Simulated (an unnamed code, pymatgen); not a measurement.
# What cell gives these lines?

Radiation: neutrons of λ = 2.52 Å. One phase. Its formula is ZnCr2As2.

Simulated with pymatgen: kinematic powder neutron diffraction, constant wavelength, bound coherent scattering lengths of natural elements, Lorentz factor 1/(sin² θ cos θ), nuclear scattering alone; no thermal factor. In this Laue class inequivalent planes fall at the same angle; a line is named by one strong member, which may differ between radiations. Listed are lines of intensity 2 or more between 0° and 150°.

2θ in degrees (relative intensity): 29.242 (3.2), 38.383 (7.9), 48.971 (33), 60.643 (5.8), 69.413 (100), 74.090 (84), 77.045 (3.9), 82.213 (2.5), 89.538 (15), 98.450 (3.8), 99.098 (20), 111.289 (4.2), 111.978 (64), 120.856 (4.3), 129.816 (30), 142.686 (30)

Find the lattice, the cell and the symmetry.

The lines index on hexagonal axes, where 1/d² = 4(h² + hk + k²)/(3a²) + l²/c². Least squares over the listed lines gives 4/(3a²) = 0.068067 and 1/c² = 0.040136 Å⁻².

```
 2θ (°)  1/d² obs  hkl  1/d² calc
 29.242   0.04013  001    0.04014
 38.383   0.06807  100    0.06807
 48.971   0.10820  101    0.10820
 60.643   0.16054  002    0.16054
 69.413   0.20420  110    0.20420
 74.090   0.22861  012    0.22861
 77.045   0.24434  111    0.24434
 82.213   0.27227  200    0.27227
 89.538   0.31240  021    0.31240
 98.450   0.36122  003    0.36122
 99.098   0.36474  112    0.36474
111.289   0.42929  013    0.42929
111.978   0.43281  202    0.43281
120.856   0.47647  210    0.47647
129.816   0.51661  211    0.51660
142.686   0.56542  113    0.56542
```

Cell: a = 4.4259 Å, c = 4.9916 Å; volume 84.7 Å³.

In the true structure no condition holds for general hkl: the lattice is primitive. The space group sets no further condition on zones or rows. Absences alone leave P3, P-3, P312, P321, P3m1, P31m, P-31m, P-3m1, P6, P-6, P6/m, P622, P6mm, P-6m2, P-62m and P6/mmm; intensities must choose among them.

In the model, 1 formula unit of ZnCr2As2 fills the cell, 16.9 Å³ a site, density 6.26 g/cm³.

Structure used (ZnCr₂As₂, P-3m1 (no. 164)):

```csv
site,atom,x,y,z
2d,As,2/3,1/3,0.3044
1a,Zn,0,0,0
2d,Cr,2/3,1/3,0.8090
```

The structure is made up (other elements in a known structure type) and was relaxed with DFT (PBE) in that symmetry; it need not be stable.

Measured cost of the runs behind these results (ZnCr2As2), all on 4 threads of Arm Neoverse V2, shared host:

| program | run | level | atoms | k-mesh | cutoff | wall time |
| --- | --- | --- | --- | --- | --- | --- |
| pymatgen | neutron powder pattern | – | – | – | – | 1.2 s |
| unnamed code | cell relaxation | PBE, spin-polarised | 5 | 8×8×4 | 420 eV | 98 s |

[Logs are printed without paths, hosts, clocks, repeated set-up lines and the standing remarks that a program may print on its own settings, such as how far it seeks lower states.]

[A formula made up here can match a known compound.]
